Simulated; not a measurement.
# Quasiparticle gap of PtS2 (1T monolayer), part 2 of 2

How far does one-shot GW move the PBEsol gap of PtS2 (1T monolayer)?

PBEsol, then G0W0 on it, plane waves, PAW. Known limits of the many-body steps: finite bands, screening cutoff and k mesh; no spin-orbit coupling in G0W0; no spin polarisation; screening cutoff under 40 eV in some runs; crude mesh.

So far. Step 3 (Bands along the symmetry lines): Over mesh and path the gap is 1.781 eV, from k = (0.167, 0.167, 0.000) to k = (0.250, 0.000, 0.000). The least direct gap found is 1.935 eV, at k = (0.200, 0.000, 0.000). On the 6×6×1 mesh alone the same run gives 2.061 eV, so that mesh misses an edge of PBEsol: 2.061 − 1.781 = +0.280 eV. The program's warnings for this run: xc potential rough in thin density.

In doubt: masses and optical values from hybrid runs of this build are listed as unsure (in some of the runs), which bears on the screening that GW takes from such a start.

## (4) The quasiparticle correction

G0W0 replaces the xc potential by a self-energy built once from the orbitals of the start. Levels are corrected in the window of bands that the input names, at points of the mesh.

This step: G0W0 on PBEsol, plane waves, PAW; PAW set soft_1.

File input.yaml:

```yaml
crystal:
  lattice:
    - [3.5379929514, 0.0, 0.0]
    - [-1.7689964757, 3.0639917743, 0.0]
    - [0.0, 0.0, 28.1]
  atoms:
    - { symbol: Pt, position: [0.0, 0.0, 0.5] }
    - { symbol: S, position: [0.3333333333, 0.6666666667, 0.5432342629] }
    - { symbol: S, position: [0.6666666667, 0.3333333333, 0.4567657371] }
  periodic: [true, true, false]
kpoints:
  mp_grid: { grid: [6, 6, 1] }
hamiltonian:
  xc: pbesol
  pseudopotentials: { kind: paw, paw: { folder: soft_1 }, xc_functional: pbe }
scf:
  occupations: { method: fixed }
  convergence: { dr2_threshold: 1.0e-10 }
gw:
  n_empty_bands: 590
  ecut_chi: 90.0
  qp_bands: [v2, c2]
  qp_kpoints: band_edges
  screening: { model: contour_deformation }
```

On the command line:

```
> dft run input.yaml --threads 8 --pin off --max-ram 17510MiB --backend cpu --events-out ev --progress --plain --runs-dir out
```

Numbers of over 12 decimals in the logs are rounded to 6 here.

The program printed:

```text
[...]
Crystal: 3 atoms, lattice volume = 304.615 Å³
Basis set: ecut = 420 eV, 5919 PW (Γ)
Bands: 19, of which v1, the nominal top of the filled ones, is band 15 counted from 1 (14 counted from 0)
Symmetry: 12 space group operations
[...]
k-points: 7 of 36
[...]
SCF iter   1: F=—  HF=-14157.732924 eV  |F-HF|=—  |Δ(HF+E_count)|=         —  Δρ=4.30e-2  dr2=6.65e0  ethr=3.10e-3  ⟨swp⟩=7.4  Hψ=871  notcnv=0  defer=13
[...]
SCF iter  11: F=-14156.383142 eV  HF=-14156.383142 eV  |F-HF|=2.18e-11  |Δ(HF+E_count)|=  1.00e-10  Δρ=4.76e-8  dr2=1.56e-11  ethr=1.00e-12  ⟨swp⟩=19.6  Hψ=1038  notcnv=0
SCF 1 converged in 11 iterations: F = -14156.383142 eV  dr2 = 1.56e-11
[...]
G₀W₀ screening: q 1/7
[... further progress lines ...]
SCF converged after 11 iterations
Free energy (F): -14156.383142 eV
[...]
Internal energy: -14156.383142 eV  (E = F + TS)
E sigma→0 (E₀):  -14156.383142 eV
Fermi energy:    -6.350798 eV
[...]
--- Band table (eV; the first three rows and the last of 7) ---
  k-point 0: bands = [... 11 lower, -7.1467, -7.0706, -6.6448, -6.6448, -3.0375, -3.0375, -0.8492, -0.6582]
  k-point 1: bands = [... 11 lower, -8.1295, -6.6303, -6.5821, -6.3821, -4.2901, -3.4028, -0.1521, 0.0089]
  k-point 2: bands = [... 11 lower, -8.5497, -7.5570, -7.2629, -6.7988, -4.1616, -3.4385, -0.6920, 1.0329]
  k-point 6: bands = [... 11 lower, -8.9540, -8.7064, -7.0980, -7.0980, -4.1762, -4.1762, 0.6042, 2.6439]
--- G₀W₀: contour deformation, 7 samples at zero and on the imaginary axis and 1 off it, 36 q-points, 590 empty bands' worth ---
  eigenvalues of the whole cell's RPA ε∞ on this k-mesh (on a slab, of 1 + 4πα/V) = 1.1498, 3.4563, 3.4563; static W/v taken at q = 0 is 0.505394
  bands read: the sum over 605 bands ends inside a degenerate multiplet in 2 slots, whose members it reads at an even weight; the widest, k=0: bands 605 to 606 (counted from 1) at 1/2 each
  gw.qp_kpoints: band_edges: 6 of 7 stored k-points solved, in 1 pass; an edge of the gap read off the rows below is read off those points alone
    valence top: of the k-points left out ik 3 came nearest to being solved in a further pass, in band 15 (counted from 1, as in the quasiparticle table): it holds the edge there only if its correction is more favourable than any solved in that band by at least 1.401 eV; those differ by 0.047 eV
    conduction bottom: of the k-points left out ik 3 came nearest to being solved in a further pass, in band 16 (counted from 1, as in the quasiparticle table): it holds the edge there only if its correction is more favourable than any solved in that band by at least 0.838 eV; those differ by 0.035 eV
    ik  band        ε_KS         Σx   Σc(E_QP)       V_xc       Z   E_QP_lin       E_QP  E_QP is
     0    14     -6.6448   -18.3321     1.4987   -16.4183  0.7152    -7.0655    -7.0600  root
     0    15     -6.6448   -18.3321     1.4987   -16.4183  0.7152    -7.0655    -7.0600  root
     0    16     -3.0375   -16.8806    -3.3719   -20.9129  0.6937    -2.3485    -2.3771  root
     0    17     -3.0375   -16.8806    -3.3719   -20.9129  0.6937    -2.3485    -2.3771  root
     1    14     -6.5821   -20.4190     1.8963   -18.1092  0.7177    -7.0009    -6.9955  root
     1    15     -6.3821   -23.2467     2.5821   -20.2281  0.7148    -6.8250    -6.8186  root
     1    16     -4.2901   -16.1562    -2.8743   -19.6665  0.7290    -3.6413    -3.6541  root
     1    17     -3.4028   -16.3097    -3.3475   -20.3352  0.7043    -2.7033    -2.7249  root
     2    14     -7.2629   -22.8141     2.6361   -19.7596  0.7100    -7.6879    -7.6812  root
     2    15     -6.7988   -21.6363     2.5475   -18.6266  0.7036    -7.2692    -7.2609  root
     2    16     -4.1616   -16.7021    -2.9925   -20.3253  0.7224    -3.5174    -3.5308  root
     2    17     -3.4385   -16.2957    -3.4234   -20.4004  0.7022    -2.7354    -2.7572  root
     4    14     -6.8647   -24.5588     3.0421   -21.0848  0.7061    -7.3038    -7.2966  root
     4    15     -6.3508   -20.5006     2.0811   -17.9643  0.7132    -6.8128    -6.8059  root
     4    16     -4.2502   -15.2339    -3.0672   -18.9413  0.7253    -3.5965    -3.6101  root
     4    17     -4.1552   -16.5146    -3.1442   -20.3239  0.7225    -3.4749    -3.4900  root
     5    14     -7.6712   -22.6137     3.1001   -19.0657  0.6855    -8.1302    -8.1192  root
     5    15     -6.8234   -23.3214     2.7513   -20.1332  0.7085    -7.2673    -7.2602  root
     5    16     -4.1705   -15.8716    -3.0603   -19.5746  0.7219    -3.5138    -3.5279  root
     5    17     -3.6454   -17.0637    -3.4929   -21.2444  0.7065    -2.9368    -2.9575  root
     6    14     -7.0980   -25.5682     3.3593   -21.7742  0.7024    -7.5403    -7.5326  root
     6    15     -7.0980   -25.5682     3.3593   -21.7742  0.7024    -7.5403    -7.5326  root
     6    16     -4.1762   -16.0713    -3.2389   -19.9761  0.7198    -3.4948    -3.5104  root
     6    17     -4.1762   -16.0713    -3.2389   -19.9761  0.7198    -3.4948    -3.5104  root
```

It took 67 s on 8 threads of INTEL XEON PLATINUM 8581C at 2.10GHz (Emerald Rapids), shared host; peak memory 5.6 GiB.

Numbers from this step:

```
bands summed                                    : 605
plane waves in the screening matrix             : 589
q-points in the mesh                            : 36
G0W0 gap over the corrected points              : 3.152 eV
k of the valence top                            : 0.1667, 0.1667, 0
k of the conduction bottom                      : 0, 0.1667, 0
starting gap on the mesh                        : 2.061 eV
Z at the valence top                            : 0.7132
Z at the conduction bottom                      : 0.7290
least direct G0W0 gap over the corrected points : 3.165 eV
```

Over 6 of 7 irreducible mesh points the G0W0 gap is 3.152 eV, from k = (0.167, 0.167, 0.000) to k = (0.000, 0.167, 0.000). The PBEsol gap of this run on the mesh is 2.061 eV. The two states that bound the G0W0 gap lie that far apart at the start, so the correction of the gap is 3.152 − 2.061 = +1.091 eV.

Labels follow the order of the start: v1 is the top filled band, c1 the lowest empty one; levels that stay degenerate share a row, the window can cut a multiplet, doubted levels are not marked in this list, bands outside the window were not corrected, and the list may be a part of the corrected levels. The levels before and after the correction (eV, zero at the valence-band top of each column):

```csv
,conduction bottom,valence top
Kohn-Sham,2.06,0.00
G0W0,3.15,0.00
```

```csv
,level,occupation,energy (eV)
Kohn-Sham,(0 0.167 0) v2,2,-0.231
Kohn-Sham,(0 0.167 0) v1,2,-0.031
Kohn-Sham,(0 0.167 0) c1,0,2.061
Kohn-Sham,(0 0.167 0) c2,0,2.948
Kohn-Sham,(0.167 0.167 0) v2,2,-0.514
Kohn-Sham,(0.167 0.167 0) v1,2,0.000
Kohn-Sham,(0.167 0.167 0) c1,0,2.101
Kohn-Sham,(0.167 0.167 0) c2,0,2.196
G0W0,(0 0.167 0) v2,2,-0.190
G0W0,(0 0.167 0) v1,2,-0.013
G0W0,(0 0.167 0) c1,0,3.152
G0W0,(0 0.167 0) c2,0,4.081
G0W0,(0.167 0.167 0) v2,2,-0.491
G0W0,(0.167 0.167 0) v1,2,0.000
G0W0,(0.167 0.167 0) c1,0,3.196
G0W0,(0.167 0.167 0) c2,0,3.316
```

The parts of the quasiparticle energy for the two states that bound the G0W0 gap, in eV on the run's own scale (QP = start + Σx + Σc − Vxc, with Σc at the quasiparticle energy):

```csv
edge,k,band,start,Σx,Σc,Vxc,Z,QP
valence top,"(0.167, 0.167, 0.000)",15,−6.351,−20.501,2.081,−17.964,0.713,−6.806
conduction bottom,"(0.000, 0.167, 0.000)",16,−4.290,−16.156,−2.874,−19.666,0.729,−3.654
```

## (5) Spin-orbit coupling in PBEsol

This run has two-component orbitals with spin-orbit coupling.

This step: DFT, PBEsol with spin-orbit coupling, plane waves, PAW; PAW set soft_1.

File input.yaml:

```yaml
crystal:
  lattice:
    - [3.5379929514, 0.0, 0.0]
    - [-1.7689964757, 3.0639917743, 0.0]
    - [0.0, 0.0, 28.1]
  atoms:
    - { symbol: Pt, position: [0.0, 0.0, 0.5] }
    - { symbol: S, position: [0.3333333333, 0.6666666667, 0.5432342629] }
    - { symbol: S, position: [0.6666666667, 0.3333333333, 0.4567657371] }
  periodic: [true, true, false]
kpoints:
  mp_grid: { grid: [9, 9, 1] }
  band_path:
    path:
      - [0, 0, 0]
      - [0.5, 0, 0]
      - [0.3333333333333, 0.3333333333333, 0]
      - [0, 0, 0]
    npoints: 10
hamiltonian:
  xc: pbesol
  pseudopotentials: { kind: paw_fr, paw: { folder: soft_1 }, xc_functional: pbe }
scf:
  occupations: { method: fixed }
  n_extra_bands: 10
magnetization:
  noncollinear: true
  spin_orbit: true
output:
  eigenvalues: true
  forces: true
  stress: true
```

The program printed:

```text
[...]
non-collinear run that drives no moment, with spin-orbit: no starting moment large enough to seed its density (crystal.atoms[].spin), no starting occupations that ask for one, no magnetisation constraint and no magnetic field, so the semilocal B_xc is pinned to zero
Crystal: 3 atoms, lattice volume = 304.615 Å³
Basis set: ecut = 420 eV, 5919 PW (Γ), exchange–correlation on 48×48×384 points (8 copies of the dense FFT grid, shifted against one another)
Bands: 40, of which v1, the nominal top of the filled ones, is band 30 counted from 1 (29 counted from 0)
Symmetry: 12 space group operations + 12 with time reversal
[...]
k-points: 12 of 81
Projection manifold: j_resolved (fully-relativistic pseudo-atomic orbitals)
[...]
SCF iter   1: F=—  HF=-14191.899014 eV  |F-HF|=—  |Δ(HF+E_count)|=         —  Δρ=4.41e-2  dr2=7.26e0  dr2_m=0.00e0 (ungated)  ethr=3.10e-3  |M|=0.00e0 ∫|m|=0.00e0 μB  |m|>n=0.0e0 m-floor=0.0e0 τ_xc=0.0e0  β_m=0.30  ⟨swp⟩=7.6  Hψ=1360  notcnv=0  defer=72
[...]
SCF iter   9: F=-14190.411770 eV  HF=-14190.411770 eV  |F-HF|=1.62e-8  |Δ(HF+E_count)|=   1.80e-7  Δρ=2.37e-6  dr2=2.31e-8  dr2_m=0.00e0 (ungated)  ethr=3.33e-10  |M|=0.00e0 ∫|m|=0.00e0 μB  |m|>n=0.0e0 m-floor=0.0e0 τ_xc=0.0e0  ⟨swp⟩=38.8  Hψ=2995  notcnv=0
SCF 1 converged in 9 iterations: F = -14190.411770 eV  dr2 = 2.31e-8
[...]
SCF converged after 9 iterations
Magnetization: |M| = 0.0000 μB,  M = (+0.0000, +0.0000, +0.0000) μB
Absolute magnetization: 0.0000 μB (∫|m|)
  site 0: m = (+0.0000, +0.0000, +0.0000) μB, |m| = 0.0000 μB  (R = 0.98 Å)
  site 1: m = (+0.0000, +0.0000, +0.0000) μB, |m| = 0.0000 μB  (R = 0.98 Å)
  site 2: m = (+0.0000, +0.0000, +0.0000) μB, |m| = 0.0000 μB  (R = 0.98 Å)
Free energy (F): -14190.411770 eV
[...]
Internal energy: -14190.411770 eV  (E = F + TS)
E sigma→0 (E₀):  -14190.411770 eV
Fermi energy:    -6.309737 eV
[...]
--- Forces (eV/Å), atoms counted from 1 ---
  atom   1  Pt    -0.00000000     0.00000000     0.00000000
  atom   2  S     -0.00000000     0.00000000     0.03282654
  atom   3  S      0.00000000    -0.00000000    -0.03282654
  max |Σ_I F_I| component: 1.04e-17 eV/Å
--- 2D stress c σ (N/m, compression-positive) ---
       -0.037552      -0.000000      -0.000000
       -0.000000      -0.037552      -0.000000
        0.000000       0.000000       0.000000
  P = ½ c Tr σ = -0.0376 N/m
--- Band table (eV; the first three rows and the last of 12) ---
  k-point 0: bands = [... 26 lower, -6.7773, -6.7773, -6.5497, -6.5497, -3.1662, -3.1662, -2.8939, -2.8939, ... 6 higher]
  k-point 1: bands = [... 26 lower, -6.6499, -6.6499, -6.3371, -6.3371, -3.7860, -3.7860, -3.2111, -3.2111, ... 6 higher]
  k-point 2: bands = [... 26 lower, -6.5677, -6.5677, -6.3656, -6.3656, -4.5412, -4.5412, -3.4793, -3.4793, ... 6 higher]
  k-point 11: bands = [... 26 lower, -7.1699, -7.1699, -7.0000, -7.0000, -4.1930, -4.1930, -4.1016, -4.1016, ... 6 higher]
  ° read free of the cell's end (the report's vacuum.weakly_bound_levels)
```

Wall time 8.5 s (8 threads); peak memory 1.7 GiB.

This step gave:

- filled bands: 30
- gap: 1.746 eV
- valence top at: k = (0.167, 0.167, 0.000)
- conduction bottom at: k = (0.000, 0.222, 0.000)
- least direct gap: 1.824 eV
- cell height: 28.1 Å
- thickness between outer atoms: 2.430 Å
- ionisation potential (top face): 6.287 eV
- electron affinity (top face): 4.541 eV

Over mesh and path the gap is 1.746 eV, from k = (0.167, 0.167, 0.000) to k = (0.000, 0.222, 0.000). The least direct gap found is 1.824 eV, at k = (0.000, 0.222, 0.000). On the 9×9×1 mesh alone the same run gives 1.769 eV, so that mesh misses an edge of PBEsol+SOC: 1.769 − 1.746 = +0.023 eV. PBEsol+SOC against PBEsol: 1.746 − 1.781 = −0.035 eV. The runs also differ in mesh (6×6×1 and 9×9×1), and the conduction bottom lies at another k point, so how much of this comes from spin-orbit coupling alone is not known.

## (6) Side by side

Each gap is the least one over the points named; times are wall times on shared hosts, not benchmarks. A G0W0 time includes the run's own self-consistent start. Rows marked * are further runs, not shown as steps, whose inputs differ from the G0W0 step on the same start in the columns given; solver thresholds can differ too.

```csv
level,mesh,"files, cutoff","bands summed, screening",points,gap (eV),valence top,conduction bottom,least direct gap (eV),time
PBEsol,6×6×1,"soft_1 PAW, 420 eV",-,mesh and path,1.781,"(0.167, 0.167, 0.000)","(0.250, 0.000, 0.000)",1.935,1.3 s
PBEsol+SOC,9×9×1,"soft_1 PAW, 420 eV",-,mesh and path,1.746,"(0.167, 0.167, 0.000)","(0.000, 0.222, 0.000)",1.824,8.5 s
G0W0@PBEsol*,6×6×1,"soft_1 PAW, 420 eV","112, 27 eV",6 of 7 irreducible mesh points,3.099,"(0.167, 0.167, 0.000)","(0.000, 0.167, 0.000)",3.143,5.8 s
G0W0@PBEsol*,6×6×1,"soft_1 PAW, 420 eV","289, 54 eV",6 of 7 irreducible mesh points,3.112,"(0.167, 0.167, 0.000)","(0.000, 0.167, 0.000)",3.136,16 s
G0W0@PBEsol,6×6×1,"soft_1 PAW, 420 eV","605, 90 eV",6 of 7 irreducible mesh points,3.152,"(0.167, 0.167, 0.000)","(0.000, 0.167, 0.000)",3.165,67 s
G0W0@PBEsol*,6×6×1,"soft_1 PAW, 420 eV","1099, 135 eV",6 of 7 irreducible mesh points,3.186,"(0.167, 0.167, 0.000)","(0.000, 0.167, 0.000)",3.192,4.1 min
G0W0@PBEsol*,9×9×1,"soft_1 PAW, 420 eV","289, 54 eV",10 of 12 irreducible mesh points,2.839,"(0.000, 0.111, 0.000)","(0.000, 0.222, 0.000)",2.953,62 s
G0W0@PBEsol*,3×3×1,"soft_1 PAW, 420 eV","289, 54 eV",all 3 irreducible mesh points,3.616,Γ,"(0.000, 0.333, 0.000)",3.868,5.2 s
```

## (7) Summary of results

```yaml
pbesol_gap_over_mesh_and_path: 1.781 eV, from k = (0.167, 0.167, 0.000) to k = (0.250, 0.000, 0.000)
g0w0_pbesol_gap_over_6_of_7_irreducible_mesh_points: 3.152 eV, from k = (0.167, 0.167, 0.000) to k = (0.000, 0.167, 0.000)
pbesol_soc_gap_over_mesh_and_path: 1.746 eV
gw_settings: 6×6×1 mesh, 590 empty bands, screening to 90 eV, PAW set soft_1 files
known_limits: finite bands, screening cutoff and k mesh; no spin-orbit coupling in G0W0; no spin polarisation; screening cutoff under 40 eV in some runs; crude mesh
```

Over 6 of 7 irreducible mesh points the G0W0 gap is 3.152 eV, from k = (0.167, 0.167, 0.000) to k = (0.000, 0.167, 0.000). The PBEsol gap of this run on the mesh is 2.061 eV. The two states that bound the G0W0 gap lie that far apart at the start, so the correction of the gap is 3.152 − 2.061 = +1.091 eV. The valence state moves by −6.806 − (−6.351) = −0.455 eV and the conduction state by −3.654 − (−4.290) = +0.636 eV, on the run's own scale; with 112 bands the edge states move by +0.048 and +1.087 eV, so the split between the edges depends on the bands and cutoff. Over mesh and path, PBEsol puts the conduction bottom at k = (0.250, 0.000, 0.000), where no G0W0 correction was computed. The G0W0 gap over the whole zone is therefore not known from this run; at its settings it can only be equal to or under the 3.152 eV found, and no correction is carried over from another point. For the start itself the gap is 1.781 eV over mesh and path and 2.061 eV on the mesh of the G0W0 run. From 112 bands and 27 eV to 1099 bands and 135 eV the gap moves by 3.186 − 3.099 = +0.087 eV (rung by rung 3.099, 3.112, 3.152, 3.186 eV); bands and screening cutoff rise together, so their parts are not told apart. A line in one over the bands through the two highest rungs gives 3.186 + (3.186 − 3.152) × 605 / (1099 − 605) = 3.228 eV, and through the pair below 3.152 + (3.152 − 3.112) × 289 / (605 − 289) = 3.189 eV. The two differ by 0.039 eV, not under the 0.030 eV asked, so the law does not hold well over these rungs and the limit is not known. With the 9×9×1 mesh in place of the 6×6×1 mesh and all else as in the G0W0@PBEsol row with 289 bands, the gap differs by 2.839 − 3.112 = −0.273 eV, and that of the start by 1.821 − 2.061 = −0.240 eV; an edge lies at another k point, so this need not be the shift of one pair of states. With the 3×3×1 mesh in place of the 6×6×1 mesh and all else as in the G0W0@PBEsol row with 289 bands, the gap differs by 3.616 − 3.112 = +0.504 eV, and that of the start by 2.464 − 2.061 = +0.403 eV; an edge lies at another k point, so this need not be the shift of one pair of states. G0W0 on other starts in this series, not shown as steps and not all at these settings: 3.682 eV on HSE06 (6×6×1, soft_1 PAW, 289 bands, 54 eV). PBEsol+SOC against PBEsol: 1.746 − 1.781 = −0.035 eV. The runs also differ in mesh (6×6×1 and 9×9×1), and the conduction bottom lies at another k point, so how much of this comes from spin-orbit coupling alone is not known. What spin-orbit coupling does to the G0W0 levels was not computed, so no sum with the G0W0 gap is formed. The G0W0 runs are scalar-relativistic. The runs have no spin polarisation, and the cell holds Pt; whether a magnetic state lies lower is not shown here. Where d states form a band edge, one-shot GW is known to depend on its start; the orbital character of the edges was not analysed here. G0W0 is shown with one set of atomic data (soft_1 PAW), so the error from the files is not known here. A screening cutoff under 40 eV is crude: G0W0@PBEsol with 112 bands at 27 eV. The 3×3×1 mesh is crude for this cell: the images of its supercell lie only 11 Å apart.

[Paths, hosts, dates, memory and timing lines, banners, echoed tables and standing remarks are left out of the program output.]

[Logs are printed without paths, hosts, clocks, repeated set-up lines and the standing remarks that a program may print on its own settings, such as how far it seeks lower states.]

[Runs of the session that timed out or met a known fault of the program may be left out.]

[Cells called generated may have been cut or substituted from an entry of the Crystallography Open Database or the Materials Project.]

[Hosts, paths, dates, database ids (printed as entryN), source tags and the programs' standing remarks are cut or masked in the printed files.]
